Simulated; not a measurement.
**How well the gap of InGaP2 (zincblende [001] superlattice) (Pmm2) can be computed**

The study climbs from cheap functionals to G0W0 on InGaP2 (zincblende [001] superlattice) (Pmm2) and then asks what each convergence step is worth.

Method: density functionals, hybrids, G0W0, plane waves, PAW.

The structure was built from a prototype and need not be the compound's stable phase.

## 1. The starting structure

Symmetry: P-4m2, No. 115, tetragonal system. Conventional cell: a = 3.992 Å, b = 3.992 Å, c = 5.684 Å, α = 90.00°, β = 90.00°, γ = 90.00°. Ga has 4 P at 2.38 Å nearest. Nearest to P lie 2 Ga at 2.38 Å and 2 In at 2.52 Å. Nearest to In lie 4 P at 2.52 Å. It derives from GaP. Farther neighbours are not listed. That group holds within 0.01 Å; judged at 0.001 Å it is Pmm2 (No. 25).

The structure was relaxed with PBEsol. The runs that relaxed it are not among those shown.

## 2. PBEsol bands

The cheap functional maps the bands first; the places of the edges decide which points the dearer methods must see.

This step: DFT, PBEsol, plane waves, PAW; PAW set soft_1.

input.yaml reads:

```yaml
crystal:
  lattice:
    - [3.9934977685, 0.0, 0.0]
    - [0.0, 3.9912654442, 0.0]
    - [0.0, 0.0, 5.684030247]
  atoms:
    - { symbol: Ga, position: [0.0, 0.0, 0.1160816638] }
    - { symbol: P, position: [0.5, 0.0, 0.3446070586] }
    - { symbol: In, position: [0.5, 0.5, 0.6160108599] }
    - { symbol: P, position: [0.0, 0.5, 0.8870576487] }
kpoints:
  mp_grid: { grid: [6, 6, 4] }
  band_path:
    path:
      - [[0.0, 0.0, 0.0], [0.5, 0.0, 0.0], [0.5, 0.5, 0.0], [0.0, 0.5, 0.0], [0.0, 0.0, 0.0], [0.0, 0.0, 0.5], [0.5, 0.0, 0.5], [0.5, 0.5, 0.5], [0.0, 0.5, 0.5], [0.0, 0.0, 0.5]]
      - [[0.5, 0.0, 0.0], [0.5, 0.0, 0.5]]
      - [[0.0, 0.5, 0.0], [0.0, 0.5, 0.5]]
      - [[0.5, 0.5, 0.0], [0.5, 0.5, 0.5]]
    npoints: 10
hamiltonian:
  xc: pbesol
  pseudopotentials: { kind: paw, paw: { folder: soft_1 }, xc_functional: pbe }
scf:
  occupations: { method: fermi_dirac, width: 0.02 }
  n_extra_bands: 5
output:
  eigenvalues: true
  write_density: true
  write_potential: true
  elf: true
  volumetric_format: npy
```

Command:

```sh
dft run input.yaml --threads 4 --pin off --max-ram 17510MiB --backend cpu --events-out ev --progress --plain --runs-dir out
```

Numbers of over 12 decimals in the logs are rounded to 6 here.

What it wrote:

```text
scf.n_extra_bands = 5 over 18 filled bands (N_el = 36.0): the run solves 23 bands
Engine: dft, aarch64-unknown-linux-gnu
Pseudopotentials: kind: paw
Pseudopotential: Ga, paw, valence charge 13, recommended cutoff 420 eV (normal), soft_1/Ga.paw
Pseudopotential: P, paw, valence charge 5, recommended cutoff 420 eV (normal), soft_1/P.paw
Pseudopotential: In, paw, valence charge 13, recommended cutoff 420 eV (normal), soft_1/In.paw
Functional definition: PBEsol
  exchange = pbesol_x
  correlation = pbesol_c
Crystal: 4 atoms, lattice volume = 90.598 Å³
Basis set: ecut = 420 eV, 1787 PW (Γ)
Bands: 23, of which v1, the nominal top of the filled ones, is band 18 counted from 1 (17 counted from 0)
Symmetry: 4 space group operations
Space group: Pmm2 (ITA 25), of the structure as read, at distance tolerance 4.5e-5 Å
k-points: 48 of 144 (time reversal used)
Non-local potential: Ga, projectors of the file, l = 0: 2, l = 1: 2, l = 2: 3, l = 3: 1
Non-local potential: P, projectors of the file, l = 0: 2, l = 1: 2, l = 2: 1
Non-local potential: In, projectors of the file, l = 0: 2, l = 1: 2, l = 2: 2, l = 3: 1
PAW form: soft (Blöchl's): semilocal exchange-correlation on the pseudo side does not see the compensation charge
PAW frozen core: Ga, regenerated for the run's functional, and the local potential with it (the file was generated under x = pbe(κ = 0.804, μ = 0.219515), c = pbe(β = 0.066725))
PAW frozen core: P, regenerated for the run's functional, and the local potential with it (the file was generated under x = pbe(κ = 0.804, μ = 0.219515), c = pbe(β = 0.066725))
PAW frozen core: In, regenerated for the run's functional, and the local potential with it (the file was generated under x = pbe(κ = 0.804, μ = 0.219515), c = pbe(β = 0.066725))
PAW one-centre angular grid: Ga, 590 points (default); XC on 64 Gauss nodes
PAW one-centre angular grid: P, 110 points (default); XC on 64 Gauss nodes
PAW one-centre angular grid: In, 590 points (default); XC on 64 Gauss nodes
Initial density: superposition of atomic densities (chi_scale 0.1, normalization cell, long waves kept (reshape's long-wave potential 0.01 eV rms))
Initial wavefunctions: pseudopotential atomic-orbital guess
Functional: x = pbesol(κ = 0.804, μ = 0.123457), c = pbesol(β = 0.046)
SCF iter   1: F=—  HF=-10750.252101 eV  |F-HF|=—  |Δ(HF+E_count)|=         —  Δρ=3.83e-2  dr2=1.37e0  ethr=3.10e-3  ⟨swp⟩=7.6  Hψ=6271  notcnv=0
preconditioner: auto → Resta (q_TF=auto, 2.339 Å⁻¹)  ε∞=3.9  [insulator: Δε(μ)=1.150 eV  Ē_g=13.701 eV  σ=0.020 eV  W_gap=1.00  n_scr=20 (ndim 8)  ℏωp=23.4 eV  f_vac=0.000  D(μ)=0.00/eV (n_scr^D=0)  ε∞_Penn≈3.9]
SCF iter   2: F=—  HF=-10749.943919 eV  |F-HF|=—  |Δ(HF+E_count)|=   3.08e-1  Δρ=2.14e-2  dr2=3.33e-1  ethr=3.10e-3  ⟨swp⟩=2.8  Hψ=1927  notcnv=0  defer=48
SCF iter   3: F=—  HF=-10749.891110 eV  |F-HF|=—  |Δ(HF+E_count)|=   5.28e-2  Δρ=4.51e-3  dr2=2.02e-2  ethr=9.24e-4  ⟨swp⟩=2.0  Hψ=2104  notcnv=0  defer=48
SCF iter   4: F=—  HF=-10749.882568 eV  |F-HF|=—  |Δ(HF+E_count)|=   8.54e-3  Δρ=2.12e-3  dr2=4.63e-3  ethr=5.60e-5  ⟨swp⟩=3.0  Hψ=2267  notcnv=0  defer=48
SCF iter   5: F=—  HF=-10749.881677 eV  |F-HF|=—  |Δ(HF+E_count)|=   8.90e-4  Δρ=7.29e-4  dr2=6.14e-4  ethr=1.29e-5  ⟨swp⟩=2.0  Hψ=2110  notcnv=0  defer=48
SCF iter   6: F=—  HF=-10749.882210 eV  |F-HF|=—  |Δ(HF+E_count)|=   5.33e-4  Δρ=2.18e-4  dr2=3.90e-5  ethr=1.71e-6  ⟨swp⟩=3.0  Hψ=2012  notcnv=0  defer=48
SCF iter   7: F=—  HF=-10749.882236 eV  |F-HF|=—  |Δ(HF+E_count)|=   2.56e-5  Δρ=3.35e-5  dr2=7.05e-7  ethr=1.08e-7  ⟨swp⟩=2.0  Hψ=1727  notcnv=0  defer=48
SCF iter   8: F=-10749.882238 eV  HF=-10749.882238 eV  |F-HF|=9.28e-8  |Δ(HF+E_count)|=   1.80e-6  Δρ=9.52e-6  dr2=5.22e-8  ethr=2.78e-10  ⟨swp⟩=10.3  Hψ=4764  notcnv=0
SCF 1 converged in 8 iterations: F = -10749.882238 eV  dr2 = 5.22e-8
[...]
NSCF: frozen V_eff on 124 k-points
SCF converged after 8 iterations
Free energy (F): -10749.882238 eV
Harris-Foulkes:  -10749.882238 eV  (|F-HF|=9.28e-8)
Internal energy: -10749.882238 eV  (E = F + TS)
E sigma→0 (E₀):  -10749.882238 eV
Fermi energy:    7.498905 eV
--- Per-component energies (eV) ---
  E_band       = -112.879760
  E_kinetic    = 468.304904
  E_local      = -3023.282827  (includes V_loc(G=0)·N_el)
  E_nonlocal   = 301.823827
  E_hartree    = 1554.713356
  E_xc         = -348.452177
  E_vxc        = -267.393111  (∫ρ·V_xc dr)
  E_paw        = -7177.739080  (= ΣΔE_a)
  E_vpaw       = -701.754541  (= ΣTr[D̂ρ^β])
  E_aug_tail   = -0.000066  (compensation charges beyond the density's cutoff)
  E_ewald      = -2526.441250
  E_core_change = 1.191075  (= ΣΔE_core)
  E_smearing   = -0.000000  (= −TS)
  E_closure    = 0.000000  (closes the sum)
  Σ components = -10749.882238   (vs F -10749.882238, Δ=0.00e0)
--- Band table (eV; the first three rows and the last of 48) ---
  k-point 0: bands = [... 14 lower, 4.4178, 6.8470, 7.0385, 7.0456, 7.9414, 8.6627, 9.0116, 10.9385, ... 1 higher]
  k-point 1: bands = [... 14 lower, 4.6478, 5.3480, 6.4774, 6.4846, 8.6659, 8.9893, 9.8424, 10.4301, ... 1 higher]
  k-point 2: bands = [... 14 lower, 5.0596, 5.0688, 5.7970, 5.8036, 9.0592, 9.0971, 10.2459, 10.6918, ... 1 higher]
  k-point 47: bands = [... 14 lower, 3.6291, 3.7530, 3.7895, 3.7898, 11.3834, 11.3843, 11.4667, 11.5882, ... 1 higher]
```

It took 11 s on 4 threads of Arm Neoverse N1, shared host; peak memory 0.44 GiB; 39 s of CPU time.

This step gave:

```yaml
filled_bands: 18
gap: 0.8958 eV
valence_top_at: Γ
conduction_bottom_at: Γ
least_direct_gap: 0.8958 eV
```

The gap is direct, at Γ.

Electronic bands along the path, in eV, zero at the top of the highest nominally filled band:

```
    point  band 15  band 16  band 17  band 18  band 19  band 20  band 21  band 22
        Γ    -2.63    -0.20    -0.01     0.00     0.90     1.62     1.97     3.89
  halfway    -2.68    -2.23    -1.28    -0.25     1.84     2.76     3.99     4.35
        X    -3.35    -3.07    -1.51    -0.85     2.38     3.54     4.82     5.15
  halfway    -3.01    -2.81    -2.65    -2.08     2.48     2.92     2.99     3.51
        S    -2.75    -2.58    -2.58    -2.38     1.51     1.51     1.70     2.08
  halfway    -3.01    -2.81    -2.65    -2.09     2.48     2.92     2.99     3.51
        Y    -3.35    -3.07    -1.52    -0.86     2.37     3.53     4.82     5.15
  halfway    -2.67    -2.24    -1.28    -0.25     1.82     2.75     3.98     4.35
        Γ    -2.63    -0.20    -0.01     0.00     0.90     1.62     1.97     3.89
  halfway    -2.40    -1.70    -0.57    -0.56     1.62     1.94     2.80     3.38
        Z    -1.99    -1.98    -1.25    -1.24     2.01     2.05     3.20     3.65
  halfway    -1.75    -1.70    -1.57    -1.01     2.10     2.79     4.10     4.22
        U    -1.48    -1.13    -1.10    -0.75     1.12     1.64     4.26     4.63
  halfway    -3.28    -2.78    -1.84    -1.83     3.04     3.23     3.98     4.11
        R    -3.42    -3.29    -3.26    -3.26     4.34     4.34     4.42     4.54
  halfway    -3.28    -2.78    -1.84    -1.83     3.03     3.23     3.98     4.11
        T    -1.48    -1.13    -1.09    -0.75     1.12     1.63     4.25     4.63
  halfway    -1.76    -1.70    -1.57    -1.01     2.09     2.78     4.10     4.22
        Z    -1.99    -1.98    -1.25    -1.24     2.01     2.05     3.20     3.65
jump to X    -3.35    -3.07    -1.51    -0.85     2.38     3.54     4.82     5.15
  halfway    -2.20    -2.15    -1.49    -0.80     1.94     2.70     4.26     4.65
        U    -1.48    -1.13    -1.10    -0.75     1.12     1.64     4.26     4.63
jump to Y    -3.35    -3.07    -1.52    -0.86     2.37     3.53     4.82     5.15
  halfway    -2.20    -2.15    -1.50    -0.81     1.94     2.69     4.25     4.64
        T    -1.48    -1.13    -1.09    -0.75     1.12     1.63     4.25     4.63
jump to S    -2.75    -2.58    -2.58    -2.38     1.51     1.51     1.70     2.08
```

Valence density in the ca plane at fractional y = 0.000, with atoms of Ga and P within 0.2 Å of it. It is the smooth field of the valence electrons, not physical close to the nuclei.

Ten steps, logarithmic in the rise over the least value, from '0' (0 e/Å³) to '9' (32 e/Å³), each cell a mean:
```
4885200000000001
2342110000000000
0112221100000000
0012222110000000
0012211210000000
0012201211000000
0012222210000000
0112222100000000
1222111000000000
3664110000000001
5996200000000001
```
Columns run along c (5.7 Å), rows up along a (4.0 Å). Atoms in or near the plane, at fractional coordinates: Ga at (0.12, 0.00), P at (0.34, 0.50).

Electrostatic potential energy in the ca plane at fractional y = 0.000, with atoms of Ga and P within 0.2 Å of it. With pseudopotentials it is smooth inside the atoms' cores, unlike the true potential.

Values in eV, 11 rows by 16 columns, each cell a mean:
```
  9  26  27  15  -2   6   9  11  11  11  11  11  11  10   7  -1
 -2   5   7   0   1   6   8   9  10  11  11  11  11  10   9   4
  4   1   0   1   1  -1   1   5   9  10  11  11  11  11  10   8
  9   8   6   0 -15 -28 -24  -8   5   9  10  11  11  11  10  10
 10   9   6  -9 -35 -42 -41 -25   0   8  10  10  11  11  11  11
 11  10   6 -12 -38 -42 -42 -29  -2   8  10  10  10  11  11  11
 10   9   6  -3 -26 -38 -35 -16   3   9  10  10  11  11  11  10
  7   5   4   2  -3 -11  -8   1   7  10  11  11  11  11  10   9
 -1  -1   0  -1   2   5   6   8  10  11  11  11  11  10   9   6
  2  19  21   7  -2   6   9  10  11  11  11  11  11  10   8   1
 14  27  27  20  -2   5   9  11  11  11  11  11  11  10   7  -2
```
Columns run along c (5.7 Å; values clipped at the 3rd and 97th percentile), rows up along a (4.0 Å). Atoms in or near the plane, at fractional coordinates: Ga at (0.12, 0.00), P at (0.34, 0.50).

## 3. PBEsol+SOC

Spin-orbit coupling can split or shift the edges; a non-collinear run measures by how much.

This step: DFT, PBEsol with spin-orbit coupling, plane waves, PAW; PAW set soft_1.

input.yaml reads:

```yaml
crystal:
  lattice:
    - [3.9934977685, 0.0, 0.0]
    - [0.0, 3.9912654442, 0.0]
    - [0.0, 0.0, 5.684030247]
  atoms:
    - { symbol: Ga, position: [0.0, 0.0, 0.1160816638] }
    - { symbol: P, position: [0.5, 0.0, 0.3446070586] }
    - { symbol: In, position: [0.5, 0.5, 0.6160108599] }
    - { symbol: P, position: [0.0, 0.5, 0.8870576487] }
kpoints:
  mp_grid: { grid: [6, 6, 4] }
  band_path:
    path:
      - [0.0, 0.0, 0.0]
      - [0.5, 0.0, 0.0]
      - [0.5, 0.5, 0.0]
      - [0.0, 0.5, 0.0]
      - [0.0, 0.0, 0.5]
      - [0.5, 0.0, 0.5]
      - [0.5, 0.5, 0.5]
      - [0.0, 0.5, 0.5]
    npoints: 1
hamiltonian:
  xc: pbesol
  pseudopotentials: { kind: paw_fr, paw: { folder: soft_1 }, xc_functional: pbe }
scf:
  occupations: { method: fermi_dirac, width: 0.02 }
  n_extra_bands: 10
magnetization:
  noncollinear: true
  spin_orbit: true
output:
  eigenvalues: true
```

What it wrote:

```text
[...]
non-collinear run that drives no moment, with spin-orbit: no starting moment large enough to seed its density (crystal.atoms[].spin), no starting occupations that ask for one, no magnetisation constraint and no magnetic field, so the semilocal B_xc is pinned to zero
Crystal: 4 atoms, lattice volume = 90.598 Å³
Basis set: ecut = 420 eV, 1787 PW (Γ)
[...]
k-point 0: bands = [... 32 lower, 7.0206, 7.0206, 7.0723, 7.0723, 7.9414, 7.9414, 8.6629, 8.6629, ... 6 higher]
  k-point 1: bands = [... 32 lower, 6.4466, 6.4466, 6.5087, 6.5087, 8.6654, 8.6654, 8.9882, 8.9882, ... 6 higher]
  k-point 2: bands = [... 32 lower, 5.7532, 5.7532, 5.8371, 5.8371, 9.0568, 9.0568, 9.0958, 9.0958, ... 6 higher]
  k-point 47: bands = [... 32 lower, 3.7638, 3.7638, 3.8354, 3.8354, 11.3820, 11.3820, 11.3830, 11.3830, ... 6 higher]
[key lines of the parts left out:]
SCF converged after 8 iterations
Magnetization: |M| = 0.0000 μB,  M = (+0.0000, +0.0000, +0.0000) μB
Free energy (F): -10751.842494 eV
Fermi energy:    7.507663 eV
```

It took 36 s on 4 threads; peak memory 0.85 GiB; 2.4 min of CPU time.

This step gave:

```
gap                  : 0.8691 eV
valence top at       : Γ
conduction bottom at : Γ
least direct gap     : 0.8691 eV
```

The gap stands −0.03 eV against PBEsol.

## 4. HSE06

HSE06 mixes in a quarter of exact exchange at short range. Exchange couples all pairs of k points, which makes a full band path dear, so levels are read on the mesh and at chosen points.

This step: DFT, HSE06, plane waves, PAW; PAW set soft_1.

input.yaml, the sections that differ from step 3:

```yaml
kpoints:
  mp_grid: { grid: [4, 4, 4] }
  band_path:
    path:
      - [0.0, 0.0, 0.0]
      - [0.5, 0.0, 0.0]
      - [0.5, 0.5, 0.0]
      - [0.0, 0.5, 0.0]
      - [0.0, 0.0, 0.5]
      - [0.5, 0.0, 0.5]
      - [0.5, 0.5, 0.5]
      - [0.0, 0.5, 0.5]
    npoints: 1
hamiltonian:
  xc: hse06
  pseudopotentials: { kind: paw, paw: { folder: soft_1 } }
scf:
  occupations: { method: fixed }
  n_extra_bands: 5
# crystal, output: as in step 3
# magnetization: removed
```

What it wrote:

```text
[...]
davidson cushion auto → on  (no smearing: the cushion is to keep the highest requested band from converging to the state above it; pin scf.eigensolver.cushion to override)
Crystal: 4 atoms, lattice volume = 90.598 Å³
Basis set: ecut = 420 eV, 1787 PW (Γ)
Bands: 23, of which v1, the nominal top of the filled ones, is band 18 counted from 1 (17 counted from 0)
Symmetry: 4 space group operations
[...]
k-points: 27 of 64 (time reversal used)
[...]
Fermi energy:    6.719304 eV
[...]
--- Band table (eV; the first three rows and the last of 27) ---
  k-point 0: bands = [... 14 lower, 3.8795, 6.5577, 6.7117, 6.7193, 8.5632, 9.0827, 9.5567, 11.5351, ... 1 higher]
  k-point 1: bands = [... 14 lower, 4.1340, 5.0614, 6.1239, 6.1315, 9.1359, 9.5517, 10.4234, 11.0100, ... 1 higher]
  k-point 2: bands = [... 14 lower, 4.5923, 4.6019, 5.3860, 5.3930, 9.6067, 9.6182, 10.8334, 11.3532, ... 1 higher]
  k-point 26: bands = [... 14 lower, 3.0496, 3.1927, 3.2684, 3.2688, 11.9386, 11.9396, 12.2394, 12.3680, ... 1 higher]
[key lines of the parts left out:]
Free energy (F): -10899.016702 eV
```

Run time: 81 s. Hardware: 4 threads; peak memory 2.3 GiB.

Numbers from this step:

```
gap                  : 1.844 eV
valence top at       : Γ
conduction bottom at : Γ
least direct gap     : 1.844 eV
```

The gap stands +0.95 eV against PBEsol.

## 5. G0W0, 4×4×4 mesh, 44 empty bands, screening to 36 eV, PAW set soft_1 files

G0W0 replaces the xc potential by the self-energy, built once from these orbitals. Only a window of levels is corrected, while the sums run over the empty bands that the input names. This step takes PAW set soft_1 files.

This step: G0W0 on PBEsol, plane waves, PAW; PAW set soft_1.

input.yaml reads:

```yaml
crystal:
  lattice:
    - [3.9934977685, 0.0, 0.0]
    - [0.0, 3.9912654442, 0.0]
    - [0.0, 0.0, 5.684030247]
  atoms:
    - { symbol: Ga, position: [0.0, 0.0, 0.1160816638] }
    - { symbol: P, position: [0.5, 0.0, 0.3446070586] }
    - { symbol: In, position: [0.5, 0.5, 0.6160108599] }
    - { symbol: P, position: [0.0, 0.5, 0.8870576487] }
kpoints:
  mp_grid: { grid: [4, 4, 4] }
hamiltonian:
  xc: pbesol
  pseudopotentials: { kind: paw, paw: { folder: soft_1 }, xc_functional: pbe }
scf:
  occupations: { method: fixed }
gw:
  n_empty_bands: 44
  ecut_chi: 36
  qp_bands: [v2, c2]
  qp_kpoints: band_edges
  screening: { model: contour_deformation }
```

What it wrote:

```text
[...]
Crystal: 4 atoms, lattice volume = 90.598 Å³
Basis set: ecut = 420 eV, 1787 PW (Γ)
Bands: 22, of which v1, the nominal top of the filled ones, is band 18 counted from 1 (17 counted from 0)
Symmetry: 4 space group operations
[...]
k-points: 27 of 64 (time reversal used)
[...]
20    20      8.6883    -9.2583    -3.4193   -13.4988  0.7746     9.5814     9.5095  root ?
[...]
24    17      4.4781   -15.6557     2.6256   -13.0568  0.7309     4.5048     4.5048  root
    24    18      4.6774   -15.6622     2.6115   -13.0869  0.7316     4.7135     4.7136  root
    24    19      8.5630    -6.7761    -3.3672   -10.5657  0.7809     8.9918     8.9854  root
    24    20      8.5640    -6.7757    -3.3669   -10.5656  0.7809     8.9934     8.9869  root
[key lines of the parts left out:]
SCF converged after 8 iterations
Free energy (F): -10749.802777 eV
Fermi energy:    7.061292 eV
```

The job ended after 42 s (4 threads; peak memory 0.44 GiB).

This step gave:

| Property | Result |
| --- | --- |
| bands summed | 62 |
| RPA ε∞ on this mesh (eigenvalues) | 16.09, 21.39, 21.53 |
| plane waves in the screening matrix | 37 |
| G0W0 gap on the mesh | 1.646 eV |
| k of the valence top | 0, 0, 0 |
| k of the conduction bottom | 0, 0, 0 |
| starting gap on the mesh | 0.8897 eV |
| least direct G0W0 gap on the computed points | 1.646 eV |

The gap on the mesh goes from 0.89 eV to 1.65 eV, a correction of +0.76 eV. Between the two edge states, bare exchange in place of the xc potential would open the gap by 5.87 eV, and correlation takes back 5.11 eV.

(Continued in part 2 of 2.)

[Paths, hosts, dates, memory and timing lines, banners, echoed tables and standing remarks are left out of the program output.]

[Logs are printed without paths, hosts, clocks, repeated set-up lines and the standing remarks that a program may print on its own settings, such as how far it seeks lower states.]

[Runs of the session that timed out or met a known fault of the program may be left out.]

[Cells called generated may have been cut or substituted from an entry of the Crystallography Open Database or the Materials Project.]

[Hosts, paths, dates, database ids (printed as entryN), source tags and the programs' standing remarks are cut or masked in the printed files.]
